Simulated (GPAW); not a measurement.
Computed results, one entry a study.

```
! title: GaP (honeycomb monolayer): G0W0 with GPAW, start to end
! method: DFT, LDA, plane waves, PAW (and 1 further level or step)
! program: GPAW 26.7.0
! settings of one run: cutoff 550 eV, GPAW PAW setups 1.2.1 data release, 9×9×1 k-mesh
! cost: 5 runs, 3 min in all on 4 MPI ranks of Arm Neoverse V2, shared host (the runs of this entry)
! notes: Values taken over the cell’s volume include its vacuum. The start is a generated structure, not a measured one. Limits: no spin-orbit coupling. Bands and cutoff are finite, so the gap is not at the basis limit. The miss can reach some tenths of an eV and take either sign; the mesh is an error of its own.
! LDA gap: 1.85 eV, indirect
! G0W0 gap on the mesh: 3.59 eV
! GW settings: 9×9×1 mesh, 154 bands, screening to 60 eV, full frequency, Hilbert transform
! known limits: not at the basis limit; no spin-orbit coupling
CELL_PARAMETERS angstrom
3.84993 0.00000 0.00000
-1.92497 3.33414 0.00000
0.00000 0.00000 11.40000
ATOMIC_POSITIONS crystal
Ga 0.33333 0.66667 0.48097
P 0.66667 0.33333 0.51903
```

[Paths, hosts, dates, memory and timing lines, banners, echoed tables and standing remarks are left out of the program output.]

[Logs are printed without paths, hosts, clocks, repeated set-up lines and the standing remarks that a program may print on its own settings, such as how far it seeks lower states.]

[Runs of the session that timed out or met a known fault of the program may be left out.]

[Hosts, paths, dates, database ids (printed as entryN), source tags and the programs' standing remarks are cut or masked in the printed files.]
